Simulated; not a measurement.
# Honeycomb SnS bilayer (AA') in a perpendicular field, part 2 of 4

Wanted: the out-of-plane response of the honeycomb SnS bilayer (AA'). A positive field points along +c.

Plane-wave DFT, PBEsol-D3(BJ), built-in PAW (set soft_1); PAW set soft_1 (the session's first sound run).

So far. Step 2 (Relaxing the slab): The lattice constant a goes from 3.750 to 3.625 Å.

## 3. Atoms held, field 0

A sawtooth potential applies the field, turning back in the middle of the vacuum. With the dipole correction the typed value is the field outside the slab. The induced dipole is small, so the SCF threshold is tight.

The cell differs from the one that the last finished run ended in (c 42.820 → 24.622 Å).

input.yaml reads:

```yaml
crystal:
  lattice:
    - [3.6254209764, 0.0, 0.0]
    - [-1.8127104882, 3.1397066649, 0.0]
    - [0.0, 0.0, 24.6215374314]
  atoms:
    - { symbol: S, position: [0.6666666667, 0.3333333333, 0.3655336319] }
    - { symbol: Sn, position: [0.3333333333, 0.6666666667, 0.4259223299] }
    - { symbol: S, position: [0.3333333333, 0.6666666667, 0.5738588707] }
    - { symbol: Sn, position: [0.6666666667, 0.3333333333, 0.6344663681] }
kpoints:
  mp_grid: { grid: [12, 12, 1] }
  band_path:
    path: [[0, 0, 0], [0.5, 0, 0], [0.33333333, 0.33333333, 0], [0, 0, 0]]
    npoints: 16
hamiltonian:
  xc: pbesol
  dispersion: d3bj
  pseudopotentials: { kind: paw, paw: { folder: soft_1 }, xc_functional: pbe }
scf:
  occupations: { method: fermi_dirac, width: 0.02585 }
  convergence: { dr2_threshold: 1.0e-10 }
efield:
  axis: 3
  dipole_correction: true
  ramp_position: 0.97
  ramp_width: 0.06
  amplitude: 0
output:
  dos: { projected: true, e_range: [-6, 5] }
  bader: true
  write_potential: true
  write_density: true
  volumetric_format: npy
  elf: true
```

On the command line:

```
dft run input.yaml --threads 4 --pin off --max-ram 6144MiB --backend cpu --events-out ev --progress --plain --runs-dir out
```

Numbers of over 12 decimals in the logs are rounded to 6 here.

Output:

```text
[...]
Crystal: 4 atoms, lattice volume = 280.261 Å³
Basis set: ecut = 420 eV, 5387 PW (Γ)
Bands: 24, of which v1, the nominal top of the filled ones, is band 20 counted from 1 (19 counted from 0)
Symmetry: 6 space group operations
[...]
k-points: 19 of 144 (time reversal used)
[...]
SCF iter   1: F=—  HF=-13672.093866 eV  |F-HF|=—  |Δ(HF+E_count)|=         —  Δρ=2.05e-2  dr2=3.03e0  ethr=3.10e-3  p=0.000 e·Å  D=1.53e-8 V/Å  ΔV_dip=-0.00 eV  dr2_dipole=4.99e-1  V_vac-E_F(+/−)=5.59/5.59 eV  ⟨swp⟩=10.8  Hψ=2842  notcnv=0
efield: sawtooth ramp at fractional position 0.9700 (set: `efield.ramp_position`, or a place that a band, a saddle search or an elastic batch's reference lends), width 0.0600; the density the first Hamiltonian is built on has a dipole p = 0.000 e·Å; the dipole correction subtracts the counter field D = 1.53e-8 V/Å, which shifts the + side's vacuum level by -0.00 eV against the − side's; the planar-averaged density in the ramp window peaks in size at 1.3e-6 e/Å³
[...]
SCF iter   2: F=—  HF=-13679.210945 eV  |F-HF|=—  |Δ(HF+E_count)|=    7.12e0  Δρ=5.55e-2  dr2=2.81e2  ethr=3.10e-3  p=0.622 e·Å  D=4.02e-1 V/Å  ΔV_dip=-9.89 eV  dr2_dipole=1.56e2  V_vac-E_F(+/−)=-0.39/9.50 eV  ⟨swp⟩=7.7  Hψ=1573  notcnv=0  defer=1  recentre
[...]
SCF iter  16: F=-13671.425411 eV  HF=-13671.425411 eV  |F-HF|=7.28e-11  |Δ(HF+E_count)|=  5.28e-11  Δρ=5.82e-8  dr2=4.35e-11  ethr=1.00e-12  p=0.108 e·Å  D=7.00e-2 V/Å  ΔV_dip=-1.72 eV  dr2_dipole=1.61e-14  V_vac-E_F(+/−)=4.11/5.83 eV  ⟨swp⟩=5.3  Hψ=1384  notcnv=0
SCF 1 converged in 16 iterations: F = -13671.425411 eV  dr2 = 4.35e-11
[...]
NSCF: frozen V_eff on 49 k-points
efield: sawtooth ramp at fractional position 0.9700 (kept from the solve that this one continues, or follows in the run), width 0.0600; the density the first Hamiltonian is built on has a dipole p = 0.108 e·Å; the dipole correction subtracts the counter field D = 7.00e-2 V/Å, which shifts the + side's vacuum level by -1.72 eV against the − side's; the planar-averaged density in the ramp window peaks in size at 1.3e-6 e/Å³
[...]
SCF converged after 16 iterations
Free energy (F): -13671.425411 eV
[...]
Internal energy: -13671.425411 eV  (E = F + TS)
E sigma→0 (E₀):  -13671.425411 eV
Fermi energy:    -0.354824 eV
Dipole field:    D = 0.069957 V/Å  (p = 0.108351 e·Å, saw-weighted, corrected)
Work function:   Φ+ = 4.1083 eV   Φ− = 5.8307 eV
Levels:          The Fermi level and band energies are counted from a zero that moves with the ramp; work functions are not
[...]
--- Band table (eV; the first three rows and the last of 19) ---
  k-point 0: bands = [... 16 lower, -2.2391, -1.4570, -1.4570, -1.3079, 1.1561, 2.2263, 3.4922, 3.9559]
  k-point 1: bands = [... 16 lower, -2.3366, -1.9529, -1.5550, -1.2157, 1.5082, 2.5514, 3.4994, 3.6619]
  k-point 2: bands = [... 16 lower, -2.5839, -2.4503, -1.8037, -1.1041, 1.8080, 2.6361, 2.9413, 3.8377]
  k-point 18: bands = [... 16 lower, -4.1790, -3.2815, -2.3112, -1.4677, 0.2564, 1.1623, 2.1767, 2.8304]
--- Bader charges: 4 sites ---
  site symbol  charge [e]  shift [e]
     0      S     -0.7855     0.0016
     1     Sn      0.8160     0.0016
     2      S     -0.8092     0.0015
     3     Sn      0.7786     0.0015
  estimated error of the sums over rays = 3.1e-4 e
```

The job ended after 13 s (4 threads of Arm Neoverse V2, shared host; peak memory 0.56 GiB).

This step gave:

```yaml
gap_on_the_k_mesh: 1.263 eV
dipole_along_the_normal: 0.1084 e·Å
gap_along_the_path: 1.263 eV
smallest_direct_gap_along_the_path: 1.702 eV
step_between_the_vacuum_levels: -1.722 eV
ionisation_energy_upper_face: 4.760 eV
electron_affinity_upper_face: 3.497 eV
ionisation_energy_lower_face: 6.482 eV
gap_the_smaller_of_path_and_mesh: 1.263 eV
```

Running mean over a fixed 2.6 Å (it still follows the layers) of the planar mean; the ramp of the sawtooth is left out. The electron's electrostatic potential energy less the Fermi level by z:

| z (Å) | electron's electrostatic potential energy less the Fermi level (eV) |
| --- | --- |
| 3.5 | 5.83 |
| 4.0 | 5.83 |
| 4.5 | 5.83 |
| 5.0 | 5.83 |
| 5.5 | 5.83 |
| 6.0 | 5.81 |
| 6.5 | 5.71 |
| 7.0 | 5.27 |
| 7.5 | 3.71 |
| 8.0 | 1.47 |
| 8.5 | -0.792 |
| 9.0 | -3.10 |
| 9.5 | -5.00 |
| 10.0 | -5.72 |
| 10.5 | -4.44 |
| 11.0 | -2.55 |
| 11.5 | -0.453 |
| 12.0 | 1.32 |
| 12.5 | 2.07 |
| 13.0 | 0.887 |
| 13.5 | -1.10 |
| 14.0 | -3.32 |
| 14.5 | -5.33 |
| 15.0 | -6.49 |
| 15.5 | -5.63 |
| 16.0 | -3.80 |
| 16.5 | -1.73 |
| 17.0 | 0.346 |
| 17.5 | 2.38 |
| 18.0 | 3.62 |
| 18.5 | 3.97 |
| 19.0 | 4.07 |
| 19.5 | 4.10 |
| 20.0 | 4.11 |
| 20.5 | 4.11 |
| 21.0 | 4.11 |
| 21.5 | 4.11 |

The density of states has structure finer than the step of the table below, so its rows give means over 0.25 eV, whole bins alone (the curve runs from -6 to 2.6 eV). Peaks (eV: height): -4.540: 7.75, -3.710: 7.26, -2.990: 6.15, -1.970: 10.5, -1.840: 11.5, -0.680: 9.13, 1.690: 4.44.

The density of states by energy, zero at the Fermi level of the run, which the smearing sets inside the gap; means over each step:

| energy (eV) | density of states (states/eV a cell) |
| --- | --- |
| -5.50 | 0 |
| -5.25 | 0.00248 |
| -5.00 | 0.382 |
| -4.75 | 0.843 |
| -4.50 | 4.17 |
| -4.25 | 1.31 |
| -4.00 | 2.09 |
| -3.75 | 4.96 |
| -3.50 | 2.60 |
| -3.25 | 2.38 |
| -3.00 | 3.68 |
| -2.75 | 2.09 |
| -2.50 | 2.38 |
| -2.25 | 3.38 |
| -2.00 | 6.07 |
| -1.75 | 2.67 |
| -1.50 | 0.694 |
| -1.25 | 2.01 |
| -1.00 | 2.22 |
| -0.75 | 3.93 |
| -0.50 | 0.00140 |
| -0.25 | 0 |
| 0.00 | 0 |
| 0.25 | 0 |
| 0.50 | 0.00432 |
| 0.75 | 2.08 |
| 1.00 | 1.88 |
| 1.25 | 1.09 |
| 1.50 | 1.94 |
| 1.75 | 3.31 |
| 2.00 | 2.19 |
| 2.25 | 1.24 |

Projected DOS per atom over height of the atomic layer and energy from the Fermi level. Layers: S Sn S Sn from below.

Ten even steps from '_' (0.00 states/eV) to '@' (1.75 states/eV), each cell a mean:
```
__::__::
..--..--
==**..--
____..--
____==**
________
________
________
##++....
****____
--..____
++..@@@@
##::**==
++..==__
##::**..
**::==..
**--##::
....==..
____@@++
____..__
________
________
```
Columns: height of the atomic layer (Å) from 9 to 15.6 (not evenly spaced); rows upwards: energy from the Fermi level (eV) from -5.96 to 2.59.

Electronic bands along the path, in eV, zero at the Fermi level of the run, which the smearing sets inside the gap:

| point | band 17 | band 18 | band 19 | band 20 | band 21 | band 22 | band 23 | band 24 |
| --- | --- | --- | --- | --- | --- | --- | --- | --- |
| Γ | -1.88 | -1.10 | -1.10 | -0.95 | 1.51 | 2.58 | 3.85 | 4.31 |
| halfway | -2.53 | -1.93 | -1.75 | -0.68 | 1.51 | 2.34 | 3.19 | 4.26 |
| M | -3.05 | -2.32 | -2.27 | -1.40 | 0.67 | 1.42 | 2.66 | 3.60 |
| halfway | -3.73 | -2.93 | -2.12 | -1.22 | 0.89 | 1.72 | 2.89 | 3.54 |
| K | -3.82 | -2.93 | -1.96 | -1.11 | 0.61 | 1.52 | 2.53 | 3.19 |
| halfway | -3.22 | -2.44 | -1.85 | -0.65 | 1.83 | 2.56 | 3.34 | 3.66 |
| Γ | -1.88 | -1.10 | -1.10 | -0.95 | 1.51 | 2.58 | 3.85 | 4.31 |

ELF in the ca plane at fractional y = 0.333, with atoms of S and Sn within 0.2 Å of it. It is the smooth field of the valence electrons, not physical close to the nuclei.

Ten even steps from '0' (0.00) to '9' (0.91), each cell a mean:
```
00000000000000025789987433331001244432335787
00000000000000247998678631110000012221013689
00000000000001258995027631000000001220002589
00000000000000258996248631000000001220002589
00000000000000136899888532221000123322224688
00000000000000013577775333442002456543335665
00000000000000000112332234564103678753222221
00000000000000000000112234564104788763211100
00000000000000001245553234563002677753234442
```
Columns run along c (16.0 Å, from fractional 0.07 to 0.72 of the cell), rows up along a (3.6 Å). Atoms in or near the plane, at fractional coordinates: S at (0.37, 0.67), Sn at (0.63, 0.67).

Valence density in the ca plane at fractional y = 0.333, with atoms of S and Sn within 0.2 Å of it. It is the smooth field of the valence electrons, not physical close to the nuclei.

Values in units of 1e0 e/Å³, 5 rows by 16 columns, each cell a mean:
```
0.0 0.0 0.0 0.0 0.0 0.0 0.3 0.8 0.4 0.1 0.0 0.0 0.2 1.1 1.4 0.1
0.0 0.0 0.0 0.0 0.0 0.0 0.6 0.8 0.5 0.1 0.0 0.0 0.1 4.5 5.6 0.2
0.0 0.0 0.0 0.0 0.0 0.0 0.3 0.8 0.4 0.1 0.0 0.0 0.2 1.4 1.7 0.1
0.0 0.0 0.0 0.0 0.0 0.0 0.1 0.2 0.3 0.2 0.0 0.1 0.3 0.2 0.1 0.0
0.0 0.0 0.0 0.0 0.0 0.0 0.0 0.2 0.3 0.2 0.0 0.1 0.3 0.2 0.1 0.0
```
Columns run along c (16.0 Å, from fractional 0.07 to 0.72 of the cell), rows up along a (3.6 Å). Atoms in or near the plane, at fractional coordinates: S at (0.37, 0.67), Sn at (0.63, 0.67).

Electrostatic potential energy in the ca plane at fractional y = 0.333, with atoms of S and Sn within 0.2 Å of it. With pseudopotentials it is smooth inside the atoms' cores, unlike the true potential.

Ten even steps from '0' (-31 eV) to '9' (5 eV), each cell a mean:
```
99999999999999999986567888899999998863236899
99999999999999999850004889999999998721421689
99999999999999999820002799999999998615981589
99999999999999999830003789999999998613861589
99999999999999999973136888999999998741113789
99999999999999999998778777899999988876567899
99999999999999999999987656789999987888888999
99999999999999999999987656789999987788889999
99999999999999999999888767889999988887778999
```
Columns run along c (16.0 Å, from fractional 0.07 to 0.72 of the cell; values clipped at the 3rd and 97th percentile), rows up along a (3.6 Å). Atoms in or near the plane, at fractional coordinates: S at (0.37, 0.67), Sn at (0.63, 0.67).

The gap is 1.26 eV, with the valence edge 4.76 eV and the conduction edge 3.50 eV under the upper vacuum level.

## 4. Single point, field 0.1 V/Å

Changes to input.yaml since step 3:

```diff
@@ -25,8 +25,6 @@
   dipole_correction: true
-  ramp_position: 0.97
-  ramp_width: 0.06
-  amplitude: 0
+  ramp_position: 0.963
+  ramp_width: 0.0877
+  amplitude: 0.1
 output:
-  dos: { projected: true, e_range: [-6, 5] }
-  bader: true
   write_potential: true
@@ -34,2 +32 @@
   volumetric_format: npy
-  elf: true
```

Output:

```text
[...]
Crystal: 4 atoms, lattice volume = 280.261 Å³
Basis set: ecut = 420 eV, 5387 PW (Γ)
Bands: 24, of which v1, the nominal top of the filled ones, is band 20 counted from 1 (19 counted from 0)
Symmetry: 6 space group operations
[...]
k-points: 19 of 144 (time reversal used)
[...]
--- Band table (eV; the first three rows and the last of 19) ---
  k-point 0: bands = [... 16 lower, -2.1807, -1.4836, -1.4836, -1.3159, 1.2267, 2.2094, 3.7808, 4.0164]
  k-point 1: bands = [... 16 lower, -2.2782, -1.9807, -1.5817, -1.2232, 1.5832, 2.5351, 3.5844, 3.9239]
  k-point 2: bands = [... 16 lower, -2.5256, -2.4019, -1.8303, -1.1116, 1.8802, 2.6395, 2.9968, 3.8216]
  k-point 18: bands = [... 16 lower, -4.1251, -3.3119, -2.2459, -1.4852, 0.3141, 1.1467, 2.2433, 2.8202]
[key lines of the parts left out:]
SCF converged after 17 iterations
Free energy (F): -13671.438869 eV
Fermi energy:    -0.330472 eV
Dipole field:    D = 0.103794 V/Å  (p = 0.160758 e·Å, saw-weighted, corrected)
```

Elapsed: 7.1 s, on 4 threads; peak memory 0.53 GiB.

The dipole is 0.161 e·Å, 0.0524 e·Å from its value without field, and the gap 1.330 eV.

## 5. Single point, field -0.1 V/Å

Changes to input.yaml since step 4:

```diff
@@ -27,3 +27,3 @@
   ramp_width: 0.0877
-  amplitude: 0.1
+  amplitude: -0.1
 output:
```

Output:

```text
[...]
Crystal: 4 atoms, lattice volume = 280.261 Å³
Basis set: ecut = 420 eV, 5387 PW (Γ)
Bands: 24, of which v1, the nominal top of the filled ones, is band 20 counted from 1 (19 counted from 0)
Symmetry: 6 space group operations
[...]
k-points: 19 of 144 (time reversal used)
[...]
--- Band table (eV; the first three rows and the last of 19) ---
  k-point 0: bands = [... 16 lower, -2.2736, -1.4093, -1.4093, -1.2766, 1.1070, 2.2651, 3.1941, 3.9193]
  k-point 1: bands = [... 16 lower, -2.3711, -1.9039, -1.5074, -1.1850, 1.4543, 2.5894, 3.3007, 3.5253]
  k-point 2: bands = [... 16 lower, -2.6185, -2.4760, -1.7561, -1.0733, 1.7574, 2.6399, 2.9165, 3.7313]
  k-point 18: bands = [... 16 lower, -4.2092, -3.2301, -2.3524, -1.4288, 0.2214, 1.2003, 2.1338, 2.8610]
[key lines of the parts left out:]
SCF converged after 16 iterations
Free energy (F): -13671.417208 eV
Fermi energy:    -0.356170 eV
Dipole field:    D = 0.035943 V/Å  (p = 0.055669 e·Å, saw-weighted, corrected)
```

Run time: 7.2 s. Hardware: 4 threads; peak memory 0.52 GiB; 28 s of CPU time.

The dipole is 0.0557 e·Å, -0.0527 e·Å from its value without field, and the gap 1.195 eV.

## 6. Atoms held, field 0.5 V/Å

Changes to input.yaml since step 5:

```diff
@@ -25,5 +25,5 @@
   dipole_correction: true
-  ramp_position: 0.963
-  ramp_width: 0.0877
-  amplitude: -0.1
+  ramp_position: 0.8967
+  ramp_width: 0.2204
+  amplitude: 0.5
 output:
```

Output:

```text
[...]
Crystal: 4 atoms, lattice volume = 280.261 Å³
Basis set: ecut = 420 eV, 5387 PW (Γ)
Bands: 24, of which v1, the nominal top of the filled ones, is band 20 counted from 1 (19 counted from 0)
Symmetry: 6 space group operations
[...]
k-points: 19 of 144 (time reversal used)
[...]
--- Band table (eV; the first three rows and the last of 19) ---
  k-point 0: bands = [... 16 lower, -1.9940, -1.6611, -1.6611, -1.3899, 1.4373, 2.0872, 3.4778, 4.2112]
  k-point 1: bands = [... 16 lower, -2.1575, -2.0914, -1.7590, -1.2961, 1.8096, 2.4104, 3.5631, 3.7884]
  k-point 2: bands = [... 16 lower, -2.3388, -2.2788, -2.0073, -1.1827, 2.1014, 2.5358, 3.1775, 3.6502]
  k-point 18: bands = [... 16 lower, -3.9592, -3.5047, -2.0295, -1.6226, 0.4750, 1.0386, 2.4596, 2.7029]
[key lines of the parts left out:]
SCF converged after 18 iterations
Free energy (F): -13671.544777 eV
Fermi energy:    -0.287599 eV
Dipole field:    D = 0.237802 V/Å  (p = 0.368312 e·Å, saw-weighted, corrected)
```

Elapsed: 7.3 s, on 4 threads; peak memory 0.53 GiB.

The dipole is 0.368 e·Å, 0.260 e·Å from its value without field, and the gap 1.569 eV.

## 7. Single point, field -0.3 V/Å

Changes to input.yaml since step 6:

```diff
@@ -25,6 +25,8 @@
   dipole_correction: true
-  ramp_position: 0.8967
-  ramp_width: 0.2204
-  amplitude: 0.5
+  ramp_position: 0.9601
+  ramp_width: 0.0936
+  amplitude: -0.3
 output:
+  dos: { projected: true, e_range: [-6, 5] }
+  bader: true
   write_potential: true
@@ -32 +34,2 @@
   volumetric_format: npy
+  elf: true
```

Output:

```text
[...]
Crystal: 4 atoms, lattice volume = 280.261 Å³
Basis set: ecut = 420 eV, 5387 PW (Γ)
Bands: 24, of which v1, the nominal top of the filled ones, is band 20 counted from 1 (19 counted from 0)
Symmetry: 6 space group operations
[...]
k-points: 19 of 144 (time reversal used)
[...]
k-point 2: bands = [... 16 lower, -2.7097, -2.5496, -1.6926, -1.0378, 1.6242, 2.5311, 2.8530, 3.0877]
  k-point 18: bands = [... 16 lower, -4.2929, -3.1592, -2.4562, -1.3817, 0.1269, 1.2478, 2.0251, 2.8883]
--- Bader charges: 4 sites ---
  site symbol  charge [e]  shift [e]
     0      S     -0.7679     0.0016
     1     Sn      0.8083     0.0016
     2      S     -0.7998     0.0015
     3     Sn      0.7595     0.0015
  estimated error of the sums over rays = 3.1e-4 e
[key lines of the parts left out:]
SCF converged after 15 iterations
Free energy (F): -13671.416680 eV
Fermi energy:    -0.384186 eV
Dipole field:    D = -0.032683 V/Å  (p = -0.050620 e·Å, saw-weighted, corrected)
```

The job ended after 13 s (4 threads; peak memory 0.54 GiB; 52 s of CPU time).

The dipole is -0.0506 e·Å, -0.159 e·Å from its value without field, and the gap 1.062 eV.

## 8. Response, atoms held

This step: plane-wave DFT, PBEsol-D3(BJ), built-in PAW (set soft_1); response to a field along the normal, atoms held; PAW set soft_1.

The dipoles give the slope, and the difference of two potentials shows where the field is screened.

This step gave:

```yaml
equivalent_conductor_thickness_p_eps_0ae: 8.353 Å
distance_between_the_outer_atoms: 6.622 Å
```

Table of dipole of the cell by applied field:

| applied field (V/Å) | dipole of the cell (e·Å) |
| --- | --- |
| -0.300 | -0.0506 |
| -0.100 | 0.0557 |
| 0.000 | 0.108 |
| 0.100 | 0.161 |
| 0.500 | 0.368 |

Local field over the applied field, running mean. From the potentials at -0.1 and 0.1 V/Å; running mean over 2.5 Å. Table of local field over applied field by z:

z (Å), local field over applied field and a bar:
```
      4.5      0.999 ##############################
      5.0      0.997 ##############################
      5.5      0.991 ##############################
      6.0      0.975 #############################
      6.5      0.931 ############################
      7.0      0.835 #########################
      7.5      0.683 ####################
      8.0      0.504 ###############
      8.5      0.321 #########
      9.0      0.169 ####
      9.5      0.076 #
     10.0      0.044 
     10.5      0.062 #
     11.0      0.126 ###
     11.5      0.207 ######
     12.0      0.268 #######
     12.5      0.289 ########
     13.0      0.267 #######
     13.5      0.203 #####
     14.0      0.118 ###
     14.5      0.050 #
     15.0      0.028 
     15.5      0.055 #
     16.0      0.140 ###
     16.5      0.280 ########
     17.0      0.449 #############
     17.5      0.624 ##################
     18.0      0.783 #######################
     18.5      0.895 ###########################
     19.0      0.955 #############################
     19.5      0.982 #############################
     20.0      0.993 ##############################
     20.5      0.998 ##############################
```

Electrons, planar mean, per unit field. Table of induced electron density by z:

z (Å), induced electron density (e/Å³ per V/Å) and a bar from the least value:
```
      4.5    0.00000 ##############
      5.0    0.00001 ###############
      5.5    0.00004 ###############
      6.0    0.00011 ###############
      6.5    0.00033 ################
      7.0    0.00091 ##################
      7.5    0.00218 ########################
      8.0    0.00353 ##############################
      8.5    0.00255 ##########################
      9.0    0.00115 ####################
      9.5    0.00027 ################
     10.0   -0.00042 #############
     10.5   -0.00038 #############
     11.0   -0.00018 ##############
     11.5   -0.00172 #######
     12.0   -0.00179 #######
     12.5   -0.00030 #############
     13.0    0.00163 ######################
     13.5    0.00223 ########################
     14.0    0.00066 #################
     14.5    0.00034 ################
     15.0   -0.00006 ##############
     15.5   -0.00053 ############
     16.0   -0.00051 ############
     16.5   -0.00211 #####
     17.0   -0.00329 
     17.5   -0.00246 ####
     18.0   -0.00127 #########
     18.5   -0.00055 ############
     19.0   -0.00022 ##############
     19.5   -0.00008 ##############
     20.0   -0.00003 ##############
     20.5   -0.00001 ##############
```

The smaller of the gaps on the path and on the k-mesh, counted as 0 under 0.03 eV. Table of gap by applied field:

| applied field (V/Å) | gap (eV) |
| --- | --- |
| -0.300 | 1.06 |
| -0.100 | 1.20 |
| 0.000 | 1.26 |
| 0.100 | 1.33 |
| 0.500 | 1.57 |

By hand: between -0.1 and 0.1 V/Å the dipole changes by 0.1051 e·Å, a slope of 0.5254 e·Å²/V. A perfect conductor of thickness t has p = ε₀AEt, so t = 180.95 × 0.5254 / 11.383 = 8.35 Å (e/ε₀ = 180.95 V·Å, A in Å²).

The induced dipole is that of a conductor 8.35 Å thick.

(Continued in part 3 of 4.)

[Logs are printed without paths, hosts, clocks, repeated set-up lines and the standing remarks that a program may print on its own settings, such as how far it seeks lower states.]

[Hosts, paths, dates, database ids (printed as entryN), source tags and the programs' standing remarks are cut or masked in the printed files.]

[Maps of the electrostatic potential energy from the program leave out the sawtooth potential of an applied field or a dipole correction, so their vacuum need not be flat; planar profiles and work functions include it.]

[The density of states shown here was stored with 400 of the rows of the run's finer table, so its peaks can read low, often by over a quarter, or be missed, and its means over a window can be off by a tenth or more.]
